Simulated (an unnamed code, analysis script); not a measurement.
# 1 ML Cr on Rh(111), fcc site, 1 substrate layer: E(M) from dE/dM

Runs at fixed total moment give both an energy and the field that holds the moment. Check by hand that one is the integral of the other for 1 ML Cr on Rh(111), fcc site, 1 substrate layer, and predict a withheld energy.

Calculated with the unnamed code; LDA, PAW set soft_1 (files made for PBE).

## (1) The structure

The cell holds 2 atoms: 1 Rh and 1 Cr. Its edges and angles: a = 2.684 Å, b = 2.684 Å, c = 16.115 Å, α = 90.0°, β = 90.0°, γ = 120.0°. Pseudomorphic film on a typed substrate lattice, hard-sphere layer spacings, 14 Å of vacuum. Regions: substrate, 1 atom (1 Rh); film, 1 atom (1 Cr). Vacuum lies along c.

As a file:

```cif
data_structure
_symmetry_space_group_name_H-M 'P 1'
_symmetry_Int_Tables_number 1
_cell_length_a 2.6840
_cell_length_b 2.6840
_cell_length_c 16.1151
_cell_angle_alpha 90.000
_cell_angle_beta 90.000
_cell_angle_gamma 120.000
_cell_volume 100.53
loop_
_atom_site_label
_atom_site_type_symbol
_atom_site_fract_x
_atom_site_fract_y
_atom_site_fract_z
_atom_site_occupancy
Rh1 Rh 0.00000 0.00000 0.43438 1
Cr2 Cr 0.66667 0.33333 0.56562 1
```

## (2) One of the runs

Contents of input.yaml:

```yaml
crystal:
  lattice:
    - [2.683965, 0.0, 0.0]
    - [-1.341983, 2.324382, 0.0]
    - [0.0, 0.0, 16.115081]
  atoms:
    - { symbol: Rh, position: [0.0, 0.0, 0.434376] }
    - { symbol: Cr, position: [0.666667, 0.333333, 0.565624], spin: 0.136 }
magnetization:
  spin_polarized: true
  initial_magnetization: 0.136
  spin_locking: { lock_magnetization: hard }
kpoints:
  mp_grid: { grid: [23, 23, 1] }
hamiltonian:
  xc: lda
  pseudopotentials: { kind: paw, paw: { folder: soft_1 }, xc_functional: pbe }
scf:
  occupations: { method: fermi_dirac, width: 0.1 }
  max_iter: 120
  convergence: { dr2_threshold: 1.0e-08 }
  lower_state_search: "off"
basis:
  ecutwfc: 420.0
```

Command:

```
$ dft run input.yaml --threads 1 --pin off --max-ram 2560MiB --backend cpu --events-out ev --progress --plain --runs-dir out
```

Numbers of over 12 decimals in the logs are rounded to 6 here.

The program printed:

```text
[...]
E_nonlocal   = 352.962823
  E_hartree    = 11658.470849
  E_xc         = -311.525153
  E_vxc        = -394.490556  (∫ρ·V_xc dr)
  E_paw        = -4644.995704  (= ΣΔE_a)
  E_vpaw       = -563.632552  (= ΣTr[D̂ρ^β])
  E_aug_tail   = 0.000794  (compensation charges beyond the density's cutoff)
  E_ewald      = 6879.928392
  E_core_change = 0.987607  (= ΣΔE_core)
  E_smearing   = -0.097134  (= −TS)
  E_closure    = 0.000000  (closes the sum)
  Σ components = -9599.306184   (vs F -9599.306184, Δ=0.00e0)
[key lines of the parts left out:]
SCF converged after 14 iterations
Magnetization: 0.1360 μB (15.5680 up, 15.4320 down)
Free energy (F): -9599.306184 eV
Fermi energy:    1.358113 (↑ 1.373663, ↓ 1.342563) eV
```

The job ended after 32 s (1 thread of Arm Neoverse V1, shared host; peak memory 0.46 GiB).

## (3) The table

The runs differ in the fixed total moment M alone. Energies count from a run without spin. The field is B = (E_F↑ − E_F↓)/2μB.

| M (μB a cell) | E (meV a cell) | B (T) |
| --- | --- | --- |
| 0.136 | 1.06 | 269 |
| 0.273 | 4.27 | 544 |
| 0.409 | 9.63 | 817 |
| 0.545 | 17.11 | 1080 |
| 0.682 | ? | 1317 |
| 0.818 | 37.80 | 1512 |
| 0.955 | 50.41 | 1661 |
| 1.091 | 63.91 | 1762 |
| 1.227 | 78.04 | 1821 |
| 1.364 | 92.59 | 1845 |
| 1.5 | 107.13 | 1844 |

Wanted: E at M = 0.682 μB.

## (4) The relation

Moving δN electrons from the down to the up channel costs (E_F↑ − E_F↓) δN and raises M by 2 μB δN, so dE/dM = (E_F↑ − E_F↓)/2μB = B, and one tesla is 0.05788 meV per μB. Between neighbours the trapezoid rule gives ΔE ≈ ½ (B₁ + B₂) ΔM × 0.05788:

| from M | to M | ΔE by the rule (meV) | ΔE of the runs (meV) |
| --- | --- | --- | --- |
| 0.136 | 0.273 | 3.22 | 3.22 |
| 0.273 | 0.409 | 5.36 | 5.36 |
| 0.409 | 0.545 | 7.47 | 7.48 |
| 0.545 | 0.682 | 9.50 | ? |
| 0.682 | 0.818 | 11.13 | ? |
| 0.818 | 0.955 | 12.58 | 12.61 |
| 0.955 | 1.091 | 13.47 | 13.50 |
| 1.091 | 1.227 | 14.10 | 14.13 |
| 1.227 | 1.364 | 14.54 | 14.56 |
| 1.364 | 1.5 | 14.52 | 14.54 |

So E(0.682) ≈ 17.11 + ½ × (1080 + 1317) × 0.137 × 0.05788 = 26.61 meV.

## (5) Summary of results

| Quantity | Value |
| --- | --- |
| predicted energy | 26.6 meV |
| computed energy | 26.6 meV |

What this shows: The rule predicts 26.61 meV, and the run gave 26.64 meV; the trapezoid rule takes B as linear between the points. The field is positive throughout, so E rises with M over the whole range and no moment in it is held without a field. Only parallel starts were used; spin–orbit coupling and spin fluctuations are left out. Energies are free energies at a smearing of 0.1 eV, and with partly filled levels differences shift, at times strongly, as the smearing goes to zero. The cell was taken as built, with atoms unrelaxed. In doubt: the program's search for lower states was switched off, so a lower magnetic state than those reached may exist.

[Logs and program files are shortened in this print: banners, set-up blocks, solver, clock and traceback lines can be left out without a mark of their own.]

[Logs are printed without paths, hosts, clocks, repeated set-up lines and the standing remarks that a program may print on its own settings, such as how far it seeks lower states.]

[Hosts, paths, dates, database ids (printed as entryN), source tags and the programs' standing remarks are cut or masked in the printed files.]
